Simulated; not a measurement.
## 1T-TaS2 bilayer (AB) in a perpendicular field

Aim: how the 1T-TaS2 bilayer (AB) screens a field along its normal, and what the field does to its bands. A positive field points along +c.

Program: an electronic-structure code. Level of theory: plane-wave DFT, PBEsol-D3(BJ), built-in PAW. Results are calculated unless marked as measured.

## Step 1: The structure

The cell holds 6 atoms: 4 S and 2 Ta. Cell: a = 3.340 Å, b = 3.340 Å, c = 50.976 Å, α = 90.0°, β = 90.0°, γ = 120.0°. Regions: layer 1: 1T-TaS2, 3 atoms (2 S and 1 Ta); layer 2: 1T-TaS2, 3 atoms (2 S and 1 Ta). Vacuum lies along c.

## Step 2: Relaxation

The starting cell is a guess, so the in-plane lattice and the atoms are relaxed first, with the slab cut off from its images along the normal.

File input.yaml:

```yaml
crystal:
  lattice:
    - [3.34, 0.0, 0.0]
    - [-1.67, 2.8925248486, 0.0]
    - [0.0, 0.0, 50.9759204895]
  atoms:
    - { symbol: S, position: [0.6666666667, 0.3333333333, 0.4021506586] }
    - { symbol: Ta, position: [0.0, 0.0, 0.4363625004], spin: 1.0 }
    - { symbol: S, position: [0.3333333333, 0.6666666667, 0.4705743421] }
    - { symbol: S, position: [0.0, 0.0, 0.5294256579] }
    - { symbol: Ta, position: [0.3333333333, 0.6666666667, 0.5636374996], spin: -1.0 }
    - { symbol: S, position: [0.6666666667, 0.3333333333, 0.5978493414] }
  periodic: [true, true, false]
magnetization:
  spin_polarized: true
kpoints:
  mp_grid: { grid: [12, 12, 1] }
hamiltonian:
  xc: pbesol
  dispersion: d3bj
scf:
  occupations: { method: fermi_dirac, width: 0.05 }
  convergence: { dr2_threshold: 1.0e-09 }
relax:
  f_tol: 0.004
  max_steps: 90
  cell: {}
output:
  write_potential: true
  write_density: true
  volumetric_format: npy
```

Run with:

```bash
> dft run input.yaml --threads 4 --pin off --max-ram 6144MiB --backend cpu --events-out ev --progress --plain --runs-dir out
```

Numbers of over 12 decimals in the logs are rounded to 6 here.

The program printed:

```text
Warning: relax.cell: scf.convergence.dr2_threshold = 1e-9 eV is looser than the 1.50361845934e-10 eV advised for a relaxation that steers and ends on the stress (1e-10 eV for each atom of the cell: 6, times the square of relax.cell.stress_2d_tol = 0.05 N/m over 20.0 Å (the atoms' height at the walk's start and 5 Å past either face), 2.503e-2 GPa, over a crystal's default 0.05). What an SCF threshold leaves in a stress goes as its square root, and in the free energy as the threshold itself, and one threshold admits the most on a small cell: [figures from the program's tests cut] Set scf.convergence.dr2_threshold to 1.50361845934e-10 eV or tighter. [rest of the remark cut]
Engine: dft, x86_64-unknown-linux-gnu
Pseudopotentials: kind: paw
Pseudopotential: S, paw, valence charge 6, recommended cutoff 420 eV (normal), S.paw
Pseudopotential: Ta, paw, valence charge 13, recommended cutoff 420 eV (normal), Ta.paw
Functional definition: PBEsol
  exchange = pbesol_x
  correlation = pbesol_c
Crystal: 6 atoms, lattice volume = 492.480 Å³
Basis set: ecut = 420 eV, 9747 PW (Γ), exchange–correlation on 48×48×720 points (8 copies of the dense FFT grid, shifted against one another)
Bands: 32, of which v1, the nominal top of the filled ones, is band 25 counted from 1 (24 counted from 0)
Symmetry: 6 space group operations
Space group: P3m1 (ITA 156), of the structure as read, at distance tolerance 7.9e-5 Å
Magnetic group: BNS 164.87 (UNI 1317), of the structure as read, at distance tolerance 7.9e-5 Å
k-points: 19 of 144 (time reversal used)
Non-local potential: S, projectors of the file, l = 0: 2, l = 1: 2, l = 2: 2
Non-local potential: Ta, projectors of the file, l = 0: 3, l = 1: 2, l = 2: 2, l = 3: 1
PAW form: soft (Blöchl's): semilocal exchange-correlation on the pseudo side does not see the compensation charge
PAW frozen core: S, regenerated for the run's functional, and the local potential with it (the file was generated under x = pbe(κ = 0.804, μ = 0.219515), c = pbe(β = 0.066725))
PAW frozen core: Ta, regenerated for the run's functional, and the local potential with it (the file was generated under x = pbe(κ = 0.804, μ = 0.219515), c = pbe(β = 0.066725))
PAW one-centre angular grid: S, 110 points (default); XC on 64 Gauss nodes
PAW one-centre angular grid: Ta, 590 points (default); XC on 64 Gauss nodes
Initial density: superposition of atomic densities (neutral atoms: chi_scale 0, normalization atom)
Starting moments: Σ|m| = 2 μB on 2 of 6 sites
Starting magnetic order: antiferromagnet; an inversion exchanges its spin sublattices: spin-degenerate at every k-point
Initial wavefunctions: pseudopotential atomic-orbital guess
Functional: x = pbesol(κ = 0.804, μ = 0.123457), c = pbesol(β = 0.046)
SCF iter   1: F=—  HF=-23160.267739 eV  |F-HF|=—  |Δ(HF+E_count)|=         —  Δρ=1.19e-2 (↑1.19e-2 ↓1.19e-2)  dr2=3.59e0  dr2_m=9.47e-2  M=0.000 μB ∫|m|=1.137 μB  β_m=0.30  ethr=3.10e-3  ⟨swp⟩=11.4  Hψ=8410  notcnv=0
Mixer restart at iter 1: flushing history
preconditioner: auto → LDOS  [metal: Δε(μ)=0.110 eV  Ē_g=7.976 eV  σ=0.050 eV  W_gap=0.48  n_scr=30 (ndim 8)  ℏωp=9.8 eV  f_vac=0.727  D(μ)=2.32/eV (n_scr^D=14)]
spin=Collinear: LDOS preconditioning applied to the charge; magnetization (m = ρ↑ − ρ↓) channel mixes plain (no charge-response kernel on spin).
SCF iter   2: F=—  HF=-23159.591128 eV  |F-HF|=—  |Δ(HF+E_count)|=   6.77e-1  Δρ=7.77e-3 (↑7.77e-3 ↓7.77e-3)  dr2=1.24e0  dr2_m=5.64e-2  M=-0.000 μB ∫|m|=1.025 μB  β_m=0.50  ethr=3.10e-3  ⟨swp⟩=3.2  Hψ=2340  notcnv=0  defer=34
preconditioner: auto → Resta (q_TF=auto, 1.863 Å⁻¹)  ε∞=2.6  [insulator: Δε(μ)=0.170 eV  Ē_g=7.783 eV  σ=0.050 eV  W_gap=0.63  n_scr=30 (ndim 8)  ℏωp=9.8 eV  f_vac=0.728  D(μ)=2.42/eV (n_scr^D=14)  ε∞_Penn≈2.6  vacuum switching on, ρ_ref=4.4e-3 e/Å³]
spin=Collinear: Resta preconditioning applied to the charge; magnetization (m = ρ↑ − ρ↓) channel mixes plain (no charge-response kernel on spin).
SCF iter   3: F=—  HF=-23159.411175 eV  |F-HF|=—  |Δ(HF+E_count)|=   1.80e-1  Δρ=2.80e-3 (↑2.79e-3 ↓2.80e-3)  dr2=8.18e-2  dr2_m=1.24e-2  M=-0.000 μB ∫|m|=0.727 μB  β_m=0.67  ethr=2.49e-3  ⟨swp⟩=4.5  Hψ=3170  notcnv=0  defer=34
SCF iter   4: F=—  HF=-23159.485332 eV  |F-HF|=—  |Δ(HF+E_count)|=         —  Δρ=2.34e-3 (↑2.28e-3 ↓2.34e-3)  dr2=7.54e-2  dr2_m=1.88e-2  M=0.003 μB ∫|m|=0.325 μB  β_m=0.67  ethr=1.64e-4  ⟨swp⟩=4.1  Hψ=3238  notcnv=0  defer=39
SCF iter   5: F=—  HF=-23159.495982 eV  |F-HF|=—  |Δ(HF+E_count)|=   1.07e-2  Δρ=1.46e-3 (↑1.46e-3 ↓9.58e-4)  dr2=6.52e-1  dr2_m=3.00e-3  M=-0.016 μB ∫|m|=0.182 μB  β_m=0.35  ethr=1.51e-4  ⟨swp⟩=4.0  Hψ=2179  notcnv=0  defer=40  recentre
SCF iter   6: F=—  HF=-23159.486740 eV  |F-HF|=—  |Δ(HF+E_count)|=   9.24e-3  Δρ=1.69e-3 (↑1.04e-3 ↓1.69e-3)  dr2=4.54e-1  dr2_m=6.80e-3  M=0.021 μB ∫|m|=0.226 μB  β_m=0.35  ethr=1.51e-4  ⟨swp⟩=3.8  Hψ=2148  notcnv=0  defer=37
SCF iter   7: F=—  HF=-23159.481668 eV  |F-HF|=—  |Δ(HF+E_count)|=   5.07e-3  Δρ=8.99e-4 (↑8.99e-4 ↓8.08e-4)  dr2=1.50e-2  dr2_m=2.93e-3  M=-0.002 μB ∫|m|=0.183 μB  β_m=0.37  ethr=1.51e-4  ⟨swp⟩=2.6  Hψ=1586  notcnv=0  defer=37
SCF iter   8: F=—  HF=-23159.483381 eV  |F-HF|=—  |Δ(HF+E_count)|=   1.71e-3  Δρ=3.68e-4 (↑3.68e-4 ↓3.64e-4)  dr2=2.12e-3  dr2_m=4.56e-4  M=0.000 μB ∫|m|=0.083 μB  β_m=0.40  ethr=3.00e-5  ⟨swp⟩=2.9  Hψ=2301  notcnv=0  defer=36
SCF iter   9: F=—  HF=-23159.483643 eV  |F-HF|=—  |Δ(HF+E_count)|=   2.62e-4  Δρ=1.64e-4 (↑1.64e-4 ↓1.60e-4)  dr2=8.00e-5  dr2_m=1.08e-4  M=0.000 μB ∫|m|=0.041 μB  β_m=0.48  ethr=4.25e-6  ⟨swp⟩=3.1  Hψ=2402  notcnv=0  defer=36
SCF iter  10: F=—  HF=-23159.483791 eV  |F-HF|=—  |Δ(HF+E_count)|=   1.48e-4  Δρ=6.24e-5 (↑5.73e-5 ↓6.24e-5)  dr2=1.01e-4  dr2_m=1.03e-5  M=0.000 μB ∫|m|=0.013 μB  β_m=0.44  ethr=1.60e-7  ⟨swp⟩=3.2  Hψ=2861  notcnv=0  defer=36
SCF iter  11: F=—  HF=-23159.483790 eV  |F-HF|=—  |Δ(HF+E_count)|=   5.10e-7  Δρ=3.62e-5 (↑3.62e-5 ↓3.54e-5)  dr2=7.13e-6  dr2_m=4.65e-6  M=0.000 μB ∫|m|=0.007 μB  β_m=0.54  ethr=1.60e-7  ⟨swp⟩=2.9  Hψ=2168  notcnv=0  defer=36
SCF iter  12: F=—  HF=-23159.483799 eV  |F-HF|=—  |Δ(HF+E_count)|=   8.84e-6  Δρ=1.03e-5 (↑9.25e-6 ↓1.03e-5)  dr2=1.24e-6  dr2_m=3.16e-7  M=0.000 μB ∫|m|=0.001 μB  β_m=0.55  ethr=1.43e-8  ⟨swp⟩=3.1  Hψ=2663  notcnv=0  defer=36
SCF iter  13: F=—  HF=-23159.483800 eV  |F-HF|=—  |Δ(HF+E_count)|=   5.85e-7  Δρ=4.10e-6 (↑4.10e-6 ↓3.59e-6)  dr2=2.59e-7  dr2_m=4.10e-8  M=0.000 μB ∫|m|=0.000 μB  β_m=0.55  ethr=2.49e-9  ⟨swp⟩=3.0  Hψ=2380  notcnv=0  defer=36
[...]
relax step   5: F+E_penalty+E_count = -23160.91961295 eV  Δ(F+E_penalty+E_count) = -5.373e-3 eV  max|allowed force component| = 1.676e-2 eV/Å  Δτ_max = 0.0412 Å  P = -0.120 N/m  Ω = 477.985 Å³  energy of the carried Pulay correction = +4.394e-4 eV  fix = [c, alpha, beta]  reactions: c +0.000 N/m  (8 SCF iters, accepted)
[...]
relax step   6: F+E_penalty+E_count = -23160.91970940 eV  Δ(F+E_penalty+E_count) = -9.645e-5 eV  max|allowed force component| = 6.785e-3 eV/Å  Δτ_max = 0.0057 Å  P = -0.041 N/m  Ω = 477.638 Å³  energy of the carried Pulay correction = +4.501e-4 eV  fix = [c, alpha, beta]  reactions: c +0.000 N/m  (7 SCF iters, accepted)
[...]
relax step   7: F+E_penalty+E_count = -23160.91971586 eV  Δ(F+E_penalty+E_count) = -6.459e-6 eV  max|allowed force component| = 1.810e-4 eV/Å  Δτ_max = 0.0005 Å  P = -0.001 N/m  Ω = 477.561 Å³  energy of the carried Pulay correction = +4.525e-4 eV  fix = [c, alpha, beta]  reactions: c +0.000 N/m  (5 SCF iters, accepted)
Initial wavefunctions: pseudopotential atomic-orbital guess (no wavefunctions were taken with the density)
iter 1 solved again at ethr=9.58e-8 eV; its pass at ethr=3.10e-3 eV (dr2=4.79e-5 eV) is discarded
SCF iter   1: F=—  HF=-23160.919372 eV  |F-HF|=—  |Δ(HF+E_count)|=         —  Δρ=7.34e-6 (↑7.34e-6 ↓7.34e-6)  dr2=1.13e-7  dr2_m=4.23e-11  M=0.000 μB ∫|m|=0.000 μB  β_m=0.65  ethr=9.58e-8  ⟨swp⟩=6.2  Hψ=15601  notcnv=0
spin=Collinear: LDOS preconditioning applied to the charge; magnetization (m = ρ↑ − ρ↓) channel mixes plain (no charge-response kernel on spin).
SCF iter   2: F=—  HF=-23160.919252 eV  |F-HF|=—  |Δ(HF+E_count)|=   1.20e-4  Δρ=2.55e-6 (↑2.55e-6 ↓2.55e-6)  dr2=1.84e-8  dr2_m=1.01e-11  M=0.000 μB ∫|m|=0.000 μB  β_m=0.61  ethr=2.26e-10  ⟨swp⟩=4.3  Hψ=3692  notcnv=0
SCF iter   3: F=—  HF=-23160.919252 eV  |F-HF|=—  |Δ(HF+E_count)|=   1.69e-8  Δρ=4.60e-7 (↑4.57e-7 ↓4.60e-7)  dr2=1.39e-9  dr2_m=1.59e-12  M=0.000 μB ∫|m|=0.000 μB  β_m=0.58  ethr=3.69e-11  ⟨swp⟩=3.7  Hψ=2818  notcnv=0
SCF iter   4: F=—  HF=-23160.919252 eV  |F-HF|=—  |Δ(HF+E_count)|=   4.13e-9  Δρ=9.93e-8 (↑9.63e-8 ↓9.93e-8)  dr2=1.60e-10  dr2_m=5.59e-13  M=0.000 μB ∫|m|=0.000 μB  β_m=0.74  ethr=2.77e-12  ⟨swp⟩=3.0  Hψ=2620  notcnv=0
SCF iter   5: F=-23160.919252 eV  HF=-23160.919252 eV  |F-HF|=2.62e-10  |Δ(HF+E_count)|=  9.57e-10  Δρ=2.82e-8 (↑2.55e-8 ↓2.82e-8)  dr2=1.10e-10  dr2_m=8.05e-14  M=0.000 μB ∫|m|=0.000 μB  ethr=1.00e-12  ⟨swp⟩=13.7  Hψ=9908  notcnv=0
the starting moments were not kept: the SCF closed with an absolute magnetisation of 9.6e-7 μB, where they sum to 2 μB in size (2 sites). That is at most 0.1 of that sum. Measured as dr2_m measures the in/out step, that magnetisation stands 5.0e-14 eV from none, at or under the dr2_threshold of 1.0e-9 eV: it is no larger than a step whose dr2_m would equal this threshold.
SCF 8 converged in 5 iterations: F = -23160.919252 eV  dr2 = 1.10e-10
relax step   8: F+E_penalty+E_count = -23160.91925232 eV  Δ(F+E_penalty+E_count) = +4.635e-4 eV  max|allowed force component| = 2.058e-4 eV/Å  Δτ_max = 0.0000 Å  P = -0.003 N/m  Ω = 477.561 Å³  fix = [c, alpha, beta]  reactions: c +0.000 N/m  stress off target by 2.62e-3 N/m on what of the cell is left free  SCF on the basis re-selected at this cell (its energy is not comparable with the rows above)  (5 SCF iters)
basis re-selected at this cell: Δ(F+E_penalty+E_count) = +4.635e-4 eV, ΔP = -0.002 N/m vs the last step (what re-selecting the basis moved, of the pressure what is left beyond the Pulay correction that the steps carried, after the strain that the cell walked since its last selection, with what the two solves' SCF thresholds leave and, on support functions, any second-order correction that the steps lacked; it is no m [...]
WARN: The output density's exchange-correlation potential varies sharply where the density is thin. Do not read a vacuum level from v_tot or v_xc, or from such a field of the output density. On a cell that repeats whose density bears no net charge and no dipole along the vacuum's axis use v_es (v_loc + v_h of the components); under efield.dipole_correction with no amplitude use v_es + v_field, which holds any externa [...]
SCF converged after 5 iterations
Magnetization: 0.0000 μB (25.0000 up, 25.0000 down)
Absolute magnetization: 0.0000 μB (∫|ρ↑−ρ↓|, with the PAW one-centre terms)
Spin contamination: 0.0000 ħ² per cell (⟨S²⟩ above its minimum at these occupations)
Per-site moments (μB) at R_I (Å): [(-4.658990331937279e-8, 1.010951), (1.891669416055828e-7, 1.008821), (-3.023872692166336e-8, 1.008821), (2.8628172459443788e-8, 1.008821), (-1.8667821742905275e-7, 1.008821), (4.911959157593031e-8, 1.010951)]
Free energy (F): -23160.919252 eV
Harris-Foulkes:  -23160.919252 eV  (|F-HF|=2.62e-10)
Internal energy: -23160.897417 eV  (E = F + TS)
E sigma→0 (E₀):  -23160.908334 eV
Entropy (-TS):   -0.021836 eV (-3.639 meV/atom)
Fermi energy:    -5.146633 eV
--- Per-component energies (eV) ---
  E_band       = -1155.850203
  E_kinetic    = 1163.626981
  E_local      = -223024.516159  (includes V_loc(G=0)·N_el)
  E_nonlocal   = 149.082995
  E_hartree    = 110783.498373
  E_xc         = -820.762515
  E_vxc        = -760.026719  (∫ρ·V_xc dr)
  E_paw        = -18882.167795  (= ΣΔE_a)
  E_vpaw       = -251.014462  (= ΣTr[D̂ρ^β])
  E_aug_tail   = 0.000292  (compensation charges beyond the density's cutoff)
  E_ewald      = 107471.545342
  E_disp       = -1.880020  (pairwise vdW)
  E_core_change = 0.675090  (= ΣΔE_core)
  E_smearing   = -0.021836  (= −TS)
  E_closure    = -0.000000  (closes the sum)
  Σ components = -23160.919252   (vs F -23160.919252, Δ=0.00e0)
--- Forces (eV/Å), atoms counted from 1 ---
  atom   1  S      0.00000000     0.00000000    -0.00020537
  atom   2  Ta     0.00000000     0.00000000     0.00017787
  atom   3  S      0.00000000     0.00000000    -0.00002944
  atom   4  S      0.00000000    -0.00000000     0.00002877
  atom   5  Ta     0.00000000    -0.00000000    -0.00017760
  atom   6  S      0.00000000     0.00000000     0.00020578
  max |Σ_I F_I| component: 2.49e-9 eV/Å
--- 2D stress c σ (N/m, compression-positive) ---
       -0.002620      -0.000000       0.000000
        0.000000      -0.002620      -0.000000
        0.000000      -0.000000       0.000000
  P = ½ c Tr σ = -0.0026 N/m
--- Band table (eV; the first three rows and the last of 38) ---
  k-point 0 ↑: bands = [... 21 lower, -5.7045, -5.5829, -5.5829, -5.0016, -4.9205, -4.9205, -4.8975, -4.8975, ... 3 higher]
  k-point 1 ↑: bands = [... 21 lower, -6.4675, -6.1695, -6.0546, -5.0432, -4.8472, -4.4903, -4.4549, -4.3813, ... 3 higher]
  k-point 2 ↑: bands = [... 21 lower, -6.7907, -6.7323, -6.6128, -5.3342, -5.1347, -4.0657, -3.8419, -3.7379, ... 3 higher]
  k-point 18 ↓: bands = [... 21 lower, -8.7311, -8.2604, -8.2604, -3.7711, -3.5228, -3.5228, -3.3817, -3.3817, ... 3 higher]
  the weakly bound empty levels are not read free of the cell's end (no_gap_told)
--- Relaxed structure (7 steps of the walk, 7 accepted, 1 SCFs on fresh bases) ---
  F+E_penalty+E_count = -23160.91925232 eV   max|allowed force component| = 2.058e-4 eV/Å   (the final SCF, on the basis selected at the relaxed cell)
  cell:  # Å, volume = 477.5606 Å³
    - [3.289019, 0, 0]
    - [-1.644510, 2.848374, 0]
    - [0, 0, 50.9759204895]
  atoms:
    - { symbol: S, position: [0.666667, 0.333333, 0.412776] }
    - { symbol: Ta, position: [0, 0, 0.443170] }
    - { symbol: S, position: [0.333333, 0.666667, 0.473404] }
    - { symbol: S, position: [0, 0, 0.526596] }
    - { symbol: Ta, position: [0.333333, 0.666667, 0.556830] }
    - { symbol: S, position: [0.666667, 0.333333, 0.587224] }
```

The job ended after 1.7 min (4 threads of Intel Xeon Platinum 8488C (Sapphire Rapids), shared host; peak memory 1.2 GiB; 6.5 min of CPU time).

Step by step:

```csv
step,energy less that of the first step (eV),largest force component (eV/Å),volume (Å³)
1,0.0000,2.7736,492.48
2,-1.3156,0.3159,483.00
3,-1.4031,0.1120,475.99
4,-1.4304,0.1936,477.22
5,-1.4358,0.0168,477.98
6,-1.4359,0.0068,477.64
7,-1.4359,0.0002,477.56
8*,-1.4355,0.0002,477.56
```

Relaxation steps marked * repeat the geometry before them on a plane-wave basis chosen anew for their cell, so energy and pressure can jump there.

The run keeps the 6 symmetry operations that it works with, so distortions that break them were not tested.

```csv
cell as run,before,after,change
a (Å),3.340,3.289,-1.5 %
b (Å),3.340,3.289,-1.5 %
```

The atoms that moved most (Å, along periodic axes as changes of fractional coordinates times the final cell, across vacuum about the mean position):

```csv
atom,dx,dy,dz,length
S1,0.000,0.000,0.542,0.542
S6,0.000,0.000,-0.542,0.542
Ta5,0.000,0.000,-0.347,0.347
Ta2,0.000,0.000,0.347,0.347
S4,0.000,0.000,-0.144,0.144
S3,0.000,0.000,0.144,0.144
```

Final coordinates:

```xyz
6
Lattice="3.2890 0.0000 0.0000 -1.6445 2.8484 0.0000 0.0000 0.0000 50.9759" Properties=species:S:1:pos:R:3
S     1.6445    0.9495   21.0417
Ta    0.0000    0.0000   22.5910
S     0.0000    1.8989   24.1322
S     0.0000    0.0000   26.8437
Ta    0.0000    1.8989   28.3849
S     1.6445    0.9495   29.9343
```

This step gave:

```
energy at zero smearing : -23160.9083 eV
```

The lattice constant a goes from 3.340 to 3.289 Å.

[end of part 1 of 3]

[Logs are printed without paths, hosts, clocks, repeated set-up lines and the standing remarks that a program may print on its own settings, such as how far it seeks lower states.]

[Hosts, paths, dates, database ids (printed as entryN), source tags and the programs' standing remarks are cut or masked in the printed files.]

[Maps of the electrostatic potential energy from the program leave out the sawtooth potential of an applied field or a dipole correction, so their vacuum need not be flat; planar profiles and work functions include it.]
